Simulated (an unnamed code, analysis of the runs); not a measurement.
# A defect in a wire: Ir wire along [100], 5 atoms a period, Au in place of one Ir, part 2 of 2

Aim: how much does this defect scatter, and at which energies?

unnamed code; DFT PBE, plane waves, PAW; relaxation of a wire's period (the session's first sound run).

So far. Step 3 (Bands of the perfect wire): At the computed energy nearest the Fermi level there are 1 spin-up and 3 spin-down channels, and the thermal average gives 1.93 G₀. Step 4 (Relaxation of the scattering region): The largest force component on a free atom ends at 0.043 eV/Å, under the limit of 0.06. Au ends nearest to Ir at 2.74 Å, Ir at 2.74 Å, Ir at 2.74 Å, Ir at 2.74 Å, Ir at 2.74 Å, Ir at 2.74 Å and Ir at 2.74 Å.

### Step 5. Transmission

This step: DFT PBE, plane waves, PAW; transmission of a junction in a wire (unnamed code).

The cell is now read as a scatterer between two semi-infinite leads, named by two sites one period apart. The scattering states in its self-consistent potential are matched to the leads' states at each energy. One point across is taken, as for a wire in vacuum.

The input, input.yaml:

```yaml
crystal:
  lattice:
    - [10.67, 0.0, 0.0]
    - [0.0, 10.67, 0.0]
    - [0.0, 0.0, 25.8923063901]
  atoms:
    - { symbol: Ir, position: [0.5, 0.5, 1.0e-10], spin: 0.12 }
    - { symbol: Ir, position: [0.333515579, 0.5, 0.0714285711], spin: 0.91 }
    - { symbol: Ir, position: [0.5, 0.333515579, 0.0714285711], spin: 0.91 }
    - { symbol: Ir, position: [0.5, 0.666484421, 0.0714285711], spin: 0.91 }
    - { symbol: Ir, position: [0.666484421, 0.5, 0.0714285711], spin: 0.91 }
    - { symbol: Ir, position: [0.5, 0.5, 0.1428571431], spin: 0.12 }
    - { symbol: Ir, position: [0.333515579, 0.5, 0.2142857141], spin: 0.91 }
    - { symbol: Ir, position: [0.5, 0.333515579, 0.2142857141], spin: 0.91 }
[... 23 atom lines left out ...]
    - { symbol: Ir, position: [0.333515579, 0.5, 0.9285714286], spin: 0.91 }
    - { symbol: Ir, position: [0.5, 0.333515579, 0.9285714286], spin: 0.91 }
    - { symbol: Ir, position: [0.5, 0.666484421, 0.9285714286], spin: 0.91 }
    - { symbol: Ir, position: [0.666484421, 0.5, 0.9285714286], spin: 0.91 }
magnetization:
  spin_polarized: true
kpoints:
  mp_grid: { grid: [1, 1, 4] }
scf:
  occupations: { method: fermi_dirac, width: 0.05 }
hamiltonian:
  xc: pbe
output:
  transmission:
    e_range: [-1.26, 1.26]
    de: 0.035
    kmesh: [1, 1]
    reduced_basis: true
    leads: [[30, 0]]
  dos: { projected: true, e_range: [-4, 3] }
  write_potential: true
  write_density: true
  volumetric_format: npy
  elf: true
basis:
  ecutwfc: "350 eV"
```

Command:

```sh
$ dft run input.yaml --threads 4 --pin off --max-ram 16384MiB --backend cpu --events-out ev --progress --plain --runs-dir out
```

Wall time 36 min (4 threads of Arm Neoverse V1, shared host); peak memory 9.8 GiB.

Numbers from this step:

* energy at zero smearing: -418859.3945 eV
* total moment: 34.50 μB
* absolute moment: 35.61 μB
* transmission at the energy nearest the Fermi level, spin up: 0.2796
* transmission at the energy nearest the Fermi level, spin down: 0.4943
* channels at the energy nearest the Fermi level, spin down: 2
* step of the lead's Hamiltonian: 495.2 meV
* conductance of the junction: 0.3718 G₀

Transmission against energy, zero at the Fermi level:

| energy (eV) | spin up | spin down |
| --- | --- | --- |
| -1.26 | 0.496 | 0.172 |
| -1.19 | 0.557 | 0.410 |
| -1.08 | 0.699 | 0.0168 |
| -1.01 | 0.849 | 1.15 |
| -0.98 | 0.949 | 1.29 |
| -0.91 | 0.139 | 0.920 |
| -0.84 | 0.121 | 0.960 |
| -0.73 | 0.724 | 0.744 |
| -0.67 | 0.0166 | 0.857 |
| -0.56 | 1.22 | 0.802 |
| -0.53 | 2.07 | 0.832 |
| -0.49 | 1.65 | 0.870 |
| -0.39 | 0.671 | 0.627 |
| -0.32 | 0.439 | 0.536 |
| -0.21 | 0.418 | 0.00208 |
| -0.14 | 0.376 | 0.00189 |
| -0.04 | 0.304 | 0.422 |
| 0.00 | 0.280 | 0.494 |
| 0.04 | 0.255 | 0.525 |
| 0.14 | 0.469 | 0.546 |
| 0.21 | 0.795 | 0.900 |
| 0.32 | 1.08 | 0.248 |
| 0.39 | 1.21 | 0.752 |
| 0.49 | 1.36 | 0.766 |
| 0.56 | 1.89 | 0.978 |
| 0.67 | 2.44 | 1.75 |
| 0.73 | 2.59 | 1.44 |
| 0.84 | 2.78 | 1.33 |
| 0.91 | 3.39 | 1.42 |
| 1.01 | 1.97 | 2.29 |
| 1.08 | 2.97 | 2.47 |
| 1.19 | 2.98 | 2.76 |
| 1.26 | 3.08 | 3.10 |

Open channels of the lead against energy, zero at the Fermi level:

| energy (eV) | spin up | spin down |
| --- | --- | --- |
| -1.190 | 4 | 3 |
| -1.085 | 4 | 1 |
| -1.015 | 3 | 3 |
| -0.910 | 4 | 5 |
| -0.805 | 3 | 6 |
| -0.700 | 5 | 6 |
| -0.595 | 5 | 4 |
| -0.490 | 5 | 4 |
| -0.385 | 5 | 3 |
| -0.315 | 1 | 3 |
| -0.210 | 1 | 2 |
| -0.105 | 2 | 3 |
| 0.000 | 1 | 2 |
| 0.105 | 5 | 3 |
| 0.210 | 5 | 4 |
| 0.315 | 5 | 2 |
| 0.385 | 5 | 2 |
| 0.490 | 5 | 3 |
| 0.595 | 6 | 3 |
| 0.700 | 6 | 5 |
| 0.805 | 6 | 5 |
| 0.910 | 6 | 6 |
| 1.015 | 3 | 6 |
| 1.085 | 3 | 7 |
| 1.190 | 4 | 6 |

Projected DOS an atom over height of the atomic layer and energy from the Fermi level. Layers: Ir Ir4 Ir Ir4 Ir Ir4 Au Ir4 Ir Ir4 Ir Ir4 Ir Ir4 (hydrogen named only where alone); broadened by a Gaussian of 0.15 eV, since few k-points sample the long cell.

Ten even steps from '_' (0.10 states/eV) to '@' (3.21 states/eV), each cell a mean:
```
--::==::--..__..==--++::--::
--========::__::++======----
==--====**==..==++++========
==++========..======--======
==++--++--**__**--==::++==++
--==--++..**..**::==::==--==
::==--==::==::++--##====--==
==**==++==##..##--##==##==**
++@@==%%++%%::%%--%%--%%++@@
--##::##==**..**::**::**--##
::++::++::++..++::**::++::++
..**::**..++::++::++..**..**
..==..==__==..==__==__==..==
....__..__::::::__--__..__..
__--__::__--..--__--__--__--
__==__==__==..==__--__--__==
__--__--__--::--__++..--__--
..==..--__--..==__++..==..==
--++--++..==::--__++__++::++
--++--++..------__==..++::++
++**==++::++**++..--..++==**
--++++++::**##++..--::++**++
```
Columns: height of the atomic layer (Å) from 2.6e-9 to 24.0 (not evenly spaced); rows upwards: energy from the Fermi level (eV) from -3.98 to 1.47.

Site moment by element, in μB:

| element | atoms | mean | spread (r.m.s.) | least | largest |
| --- | --- | --- | --- | --- | --- |
| Ir | 34 | 0.717 | 0.267 | 0.049 | 0.935 |
| Au | 1 | 0.019 | 0.000 | 0.019 | 0.019 |

The atoms farthest from the mean of their element:

| atom | x, y, z (Å) | site moment (μB) |
| --- | --- | --- |
| Ir11 | 5.33, 5.33, 7.31 | 0.049 |
| Ir1 | 5.33, 5.33, 0.00 | 0.114 |
| Ir31 | 5.33, 5.33, 22.19 | 0.114 |
| Ir21 | 5.33, 5.33, 15.18 | 0.229 |
| Ir6 | 5.33, 5.33, 3.70 | 0.246 |
| Ir26 | 5.33, 5.33, 18.49 | 0.374 |
| Ir4 | 5.33, 7.11, 1.85 | 0.935 |
| Ir2 | 3.56, 5.33, 1.85 | 0.935 |

Spin density in the ca plane at fractional y = 0.500, with atoms of Ir and Au within 0.2 Å of it.

Values in e/Å³, 13 rows by 16 columns, each cell a mean:
```
 0.00  0.00  0.00  0.00  0.00  0.00  0.00  0.00  0.00  0.00  0.00  0.00  0.00  0.00  0.00  0.00
 0.01  0.00  0.00  0.01  0.00  0.00  0.01  0.01  0.00  0.00  0.00  0.01  0.00  0.00  0.00  0.00
 0.05  0.00  0.01  0.07  0.02  0.01  0.04  0.06  0.01  0.00  0.02  0.07  0.02  0.00  0.04  0.02
 0.11  0.00  0.02  0.19  0.04  0.00  0.09  0.14  0.00  0.00  0.03  0.18  0.02  0.01  0.11  0.05
 0.15  0.00  0.03  0.24  0.06  0.00  0.08  0.19  0.01  0.00  0.06  0.21  0.02  0.01  0.16  0.07
 0.04  0.03  0.02  0.07  0.01  0.00  0.02  0.07  0.00  0.01  0.01  0.08  0.01  0.02  0.02  0.02
 0.03  0.14  0.14  0.00  0.04  0.04  0.03 -0.01  0.00  0.01  0.00  0.00  0.12  0.11  0.02  0.09
 0.07  0.01  0.01  0.14  0.01  0.00  0.03  0.13  0.00  0.00  0.02  0.14  0.00  0.01  0.05  0.01
 0.15  0.00  0.03  0.22  0.07  0.00  0.09  0.16  0.01  0.00  0.06  0.18  0.03  0.02  0.18  0.10
 0.10  0.00  0.01  0.18  0.03  0.00  0.09  0.13  0.00  0.00  0.03  0.18  0.02  0.00  0.09  0.03
 0.03  0.00  0.01  0.04  0.02  0.00  0.03  0.04  0.00  0.00  0.02  0.04  0.01  0.00  0.03  0.01
 0.00  0.00  0.00  0.00  0.00  0.00  0.00  0.00  0.00  0.00  0.00  0.00  0.00  0.00  0.00  0.00
 0.00  0.00  0.00  0.00  0.00  0.00  0.00  0.00  0.00  0.00  0.00  0.00  0.00  0.00  0.00  0.00
```
Columns run along c (16.0 Å, from fractional 0.08 to 0.70 of the cell), rows up along a (10.7 Å). Atoms in or near the plane, at fractional coordinates: Ir at (0.14, 0.50), Ir at (0.21, 0.33), Ir at (0.21, 0.67), Ir at (0.28, 0.50), Ir at (0.35, 0.34), Ir at (0.35, 0.66), Au at (0.43, 0.50), Ir at (0.52, 0.34), Ir at (0.52, 0.66), Ir at (0.59, 0.50), Ir at (0.65, 0.33), Ir at (0.65, 0.67).

Electrostatic potential energy in the ca plane at fractional y = 0.500, with atoms of Ir and Au within 0.2 Å of it. With pseudopotentials it is smooth inside the atoms' cores, unlike the true potential.

Values in eV, 13 rows by 16 columns, each cell a mean:
```
  5   5   5   5   5   5   5   5   5   5   5   5   5   5   5   5
  4   5   5   4   5   5   5   5   5   5   5   5   5   5   4   5
  1   4   3   0   2   5   2   1   4   5   3   0   4   4  -1   1
-30   3  -5 -44 -14   4 -21 -36   0   4 -13 -41  -3  -1 -45 -26
-44   0 -10 -62 -24   1 -36 -56  -3   2 -23 -63 -10  -3 -54 -32
-10 -32 -18 -13 -15 -35 -12 -12 -12 -27  -5 -14 -20 -31  -9 -12
 -5 -61 -38   0 -27 -66 -13   1 -27 -47  -6   0 -40 -60  -4 -20
-17 -18 -12 -24 -13 -21 -16 -23  -7 -16  -8 -27 -13 -19 -17 -13
-47   1 -11 -65 -25   2 -38 -59  -3   3 -25 -65 -10  -3 -59 -36
-19   3  -2 -30  -8   4 -12 -24   1   4  -7 -27  -1   1 -32 -17
  3   4   4   2   4   5   4   3   4   5   4   3   4   4   2   3
  5   5   5   5   5   5   5   5   5   5   5   5   5   5   5   5
  5   5   5   5   5   5   5   5   5   5   5   5   5   5   5   5
```
Columns run along c (16.0 Å, from fractional 0.08 to 0.70 of the cell; values clipped at the 3rd and 97th percentile), rows up along a (10.7 Å). Atoms in or near the plane, at fractional coordinates: Ir at (0.14, 0.50), Ir at (0.21, 0.33), Ir at (0.21, 0.67), Ir at (0.28, 0.50), Ir at (0.35, 0.34), Ir at (0.35, 0.66), Au at (0.43, 0.50), Ir at (0.52, 0.34), Ir at (0.52, 0.66), Ir at (0.59, 0.50), Ir at (0.65, 0.33), Ir at (0.65, 0.67).

ELF in the ca plane at fractional y = 0.500, with atoms of Ir and Au within 0.2 Å of it. It is the smooth field of the valence electrons, not physical close to the nuclei.

Ten even steps from '0' (0.00) to '9' (0.73), each cell a mean:
```
00000000000000000000000000000000000000000000
00000000000000000000000000000000000000000000
21100000111110001222211000001122221000111110
32100001233211012344331000001334432101123321
43210012344321124455432100012345544211234421
54211112455422234556542100012456554321257632
86321123688632234578863210123688754322488863
78432235866843334686774221224776863333685774
87543445788754344587874333334787854444588864
65544445566554444567754344433477654444556555
33467754333446775433333467643333345776433345
23586795322369678432223689863222348769632248
23488874322358787432223578853222347878532347
44446644444444654444433456543344444564444444
86543355688654335578864333334688754334568755
78543345867853334686784322234776864334687874
87422224888842234688873211123788864332587873
75321123577522234567742110112477654322368742
53211112355321134555532100012355554321245431
43210012344321123455432100012345443211234321
32100001222210012333321000001233332100122210
11000000111100000111110000000111110000011100
00000000000000000000000000000000000000000000
00000000000000000000000000000000000000000000
```
Columns run along c (16.0 Å, from fractional 0.08 to 0.70 of the cell), rows up along a (10.7 Å). Atoms in or near the plane, at fractional coordinates: Ir at (0.14, 0.50), Ir at (0.21, 0.33), Ir at (0.21, 0.67), Ir at (0.28, 0.50), Ir at (0.35, 0.34), Ir at (0.35, 0.66), Au at (0.43, 0.50), Ir at (0.52, 0.34), Ir at (0.52, 0.66), Ir at (0.59, 0.50), Ir at (0.65, 0.33), Ir at (0.65, 0.67).

By hand: the program gives 2.5302 × 10^13 S/m² over the cell's cross-section of 113.85 Å² = 1.138 × 10^-18 m², so one cell conducts 2.881 × 10^-5 S. Divided by G0 = 2e²/h = 7.748 × 10^-5 S this is 0.372 G0, a resistance of 34.7 kΩ.

The conductance is 0.372 G₀, with 1 spin-up and 2 spin-down channels open in the lead. The lead that this run cuts from its own cell is not the perfect wire: it conducts 1.84 G₀ against 1.93 G₀ and steps by 495 meV, through another magnetic order, a shifted level or moved atoms, so the run fails as a measure of the defect. The lead's Hamiltonian steps by 495.2 meV, which the program calls too much for a lead. The largest term of the program's error estimate is 735 %.

### Step 6. Landauer integrals

This step: Landauer integrals over the computed T(E), interpolated linearly between its energies (analysis of the runs above).

Conductance and thermopower are moments of T(E) over the thermal window; sliding the window along E stands for a gate that leaves T(E) rigid.

This step gave:

```yaml
conductance_at_300_k_interpolated_from_t_e: 0.3655 G₀
thermopower_at_300_k: -14.78 μV/K
lorenz_number_over_l0: 0.9563
spin_polarisation_of_the_transmission: -27.74 %
```

T(E) held rigid; rough near sharp steps of T(E). The conductance at 300 K by shift of the leads' level:

| shift of the leads' level (eV) | conductance at 300 K (G₀) |
| --- | --- |
| -0.900 | 0.569 |
| -0.850 | 0.517 |
| -0.800 | 0.502 |
| -0.750 | 0.534 |
| -0.700 | 0.494 |
| -0.650 | 0.484 |
| -0.600 | 0.659 |
| -0.550 | 0.998 |
| -0.500 | 1.09 |
| -0.450 | 0.839 |
| -0.400 | 0.650 |
| -0.350 | 0.526 |
| -0.300 | 0.378 |
| -0.250 | 0.259 |
| -0.200 | 0.221 |
| -0.150 | 0.236 |
| -0.100 | 0.282 |
| -0.050 | 0.318 |
| 0.000 | 0.366 |
| 0.050 | 0.390 |
| 0.100 | 0.439 |
| 0.150 | 0.571 |
| 0.200 | 0.742 |
| 0.250 | 0.826 |
| 0.300 | 0.777 |
| 0.350 | 0.774 |
| 0.400 | 0.917 |
| 0.450 | 1.03 |
| 0.500 | 1.14 |
| 0.550 | 1.31 |
| 0.600 | 1.50 |
| 0.650 | 1.75 |
| 0.700 | 1.97 |
| 0.750 | 2.02 |
| 0.800 | 2.05 |
| 0.850 | 2.13 |
| 0.900 | 2.28 |

T(E) held rigid; rough near sharp steps of T(E). Table of thermopower at 300 K by shift of the leads' level:

shift of the leads' level (eV), thermopower at 300 K (μV/K) and a bar from the least value:
```
   -0.900       25.3 ######################
   -0.850       10.1 ##################
   -0.800       -2.3 ###############
   -0.700       10.1 ##################
   -0.650      -23.3 #########
   -0.600      -57.7 
   -0.550      -34.5 ######
   -0.450       39.4 ##########################
   -0.400       32.7 ########################
   -0.350       37.6 ##########################
   -0.300       54.3 ##############################
   -0.200        8.1 ##################
   -0.150      -20.4 ##########
   -0.100      -19.2 ##########
   -0.050      -20.7 ##########
    0.050      -12.6 ############
    0.100      -29.6 ########
    0.150      -39.5 #####
    0.200      -26.0 ########
    0.300        7.3 #################
    0.350      -15.0 ###########
    0.400      -21.0 ##########
    0.450      -14.9 ###########
    0.550      -21.1 ##########
    0.600      -19.5 ##########
    0.650      -21.5 ##########
    0.700       -9.3 #############
    0.800       -3.9 ##############
    0.850       -7.8 #############
    0.900       -7.3 #############
```

The two levels move by half the bias each and T(E) is held rigid. The current from the zero-bias T(E) by bias:

| bias (V) | current from the zero-bias T(E) (μA) |
| --- | --- |
| 0.000 | 0 |
| 0.100 | 2.80 |
| 0.200 | 5.54 |
| 0.300 | 8.47 |
| 0.400 | 11.9 |
| 0.500 | 15.9 |
| 0.600 | 20.2 |
| 0.700 | 24.9 |
| 0.800 | 30.5 |
| 0.900 | 37.1 |
| 1.000 | 45.1 |
| 1.100 | 54.0 |
| 1.200 | 62.6 |
| 1.300 | 71.0 |
| 1.400 | 80.1 |
| 1.500 | 89.9 |
| 1.600 | 99.7 |
| 1.700 | 110 |
| 1.800 | 120 |
| 1.900 | 132 |

By hand, Mott's formula: S = −(π²k²T/3e) d ln T/dE, and π²k²T/3e = 7.33 μV/K × eV at 300 K. The computed T is 0.417 at -0.070 eV and 0.757 at +0.070 eV (both spins added), so d ln T/dE ≈ 4.26 per eV and S ≈ -31.2 μV/K, against -14.8 from the integrals. The two differ since ln T is not straight over the thermal window.

The thermopower is -14.8 μV/K. The Lorenz ratio is 0.96, where the Wiedemann-Franz law gives 1. Moving the level by up to 0.1 eV either way gives -30 to -13 μV/K.

### Step 7. Outcome

| Property | Result |
| --- | --- |
| conductance of the perfect wire | 1.93 G₀ |
| conductance, Au in place of one Ir | 0.372 G₀ (on a lead unlike the perfect wire, no measure of the defect) (one error term of 735 %, so a rough value at best) |
| thermopower, Au in place of one Ir | -14.8 μV/K (rough, as the conductance is) |
| spin polarisation of T at the Fermi level, Au in place of one Ir | -27.7 % |

What this shows: The lead that this run cuts from its own cell is not the perfect wire: it conducts 1.84 G₀ against 1.93 G₀ and steps by 495 meV, through another magnetic order, a shifted level or moved atoms, so the run fails as a measure of the defect. Transport is coherent and elastic here: the atoms are frozen, so scattering by vibrations plays no part. In the perfect wire the moments were started parallel, and no opposed start was run. The free region is short: held atoms still bear up to 0.5 eV/Å after a relaxation. Spin-orbit coupling is left out, which matters for the bands of heavy atoms. No search over magnetic orders was made; another may lie lower. In 1 run the program finds the step of the lead's Hamiltonian too large, so longer leads may change the transmission. One term of the program's error estimate for a conductance, of a junction or of the perfect wire, reaches 735 % in this session. A cutoff under the files' recommended one was taken to save time; its effect on T(E) was not tested here.

[Logs are printed without paths, hosts, clocks, repeated set-up lines and the standing remarks that a program may print on its own settings, such as how far it seeks lower states.]

[Hosts, paths, dates, database ids (printed as entryN), source tags and the programs' standing remarks are cut or masked in the printed files.]
